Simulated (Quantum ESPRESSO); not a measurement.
```
ZnCd3S4 (Cd on 75 % of the Zn sites, one arrangement): spectral function in the 
1.0
     0.00000    5.72475    5.72475
     5.72475    0.00000    5.72475
     5.72475    5.72475    0.00000
Zn Cd S
2 6 8
Direct
  0.00000 0.00000 0.00000
  0.50000 0.00000 0.50000
  0.99980 0.00269 0.49980
  0.00153 0.49847 0.00153
  0.99980 0.49771 0.49980
  0.49980 0.00269 0.99980
  0.49980 0.49771 0.99980
  0.50153 0.49847 0.50153
  0.11833 0.11877 0.11833
  0.13715 0.11285 0.63715
  0.11833 0.64458 0.11833
  0.12507 0.62493 0.62507
  0.63715 0.11285 0.13715
  0.61833 0.11877 0.61833
  0.62507 0.62493 0.12507
  0.61833 0.64458 0.61833
# method: DFT, LDA, plane waves, ultrasoft GBRV pseudopotentials, scalar-relativistic
# program: Quantum ESPRESSO 7.5
# settings of one run: cutoff 544.2 eV, 4×4×4 k-mesh, fd occupations, smearing width 0.02 eV, gbrv-lda-1.5, 99 bands, photon energies (21.2, 100, 1253.6, 1486.7, 5414.7) eV, gaussian fwhm 0.35 eV, lorentzian fwhm at zero 0.1 eV, lorentzian slope 0.03 eV per eV, sample temperature 77 K, light unpolarised, analyser angle 54.7 deg from the beam (unpolarised) or the polarisation (linear), emission gaussian fwhm 0.3 eV, DOS method Gaussian
# cost: 4 runs, 21 min in all on 8 MPI ranks of Arm Neoverse V2, shared host (the runs of this entry)
# notes: The structure was built from a prototype and need not be the compound’s stable phase. Spin–orbit coupling is left out, which matters for the heavy atoms here. Semilocal Kohn–Sham gaps are too small.
# least gap of the main run, on its meshes and path: 0.95 eV
# valence top among the solved points: 0.00 eV, weight 0.95 at (0.00, 0.00, 0.00) of the small cell's zone
# conduction bottom among the solved points: 0.95 eV, weight 0.98 at (0.00, 0.00, 0.00) of the small cell's zone
# weight of the stored levels near the edges (6 eV each way at most) held by levels of under half a state: 26 %, in 10.0 levels a point
```

[Logs are printed without paths, hosts, clocks, repeated set-up lines and the standing remarks that a program may print on its own settings, such as how far it seeks lower states.]

[Hosts, paths, dates, database ids (printed as entryN), source tags and the programs' standing remarks are cut or masked in the printed files.]

[Maps of the electrostatic potential energy from the unnamed code leave out the sawtooth potential of an applied field or a dipole correction, so their vacuum need not be flat; work functions include it.]
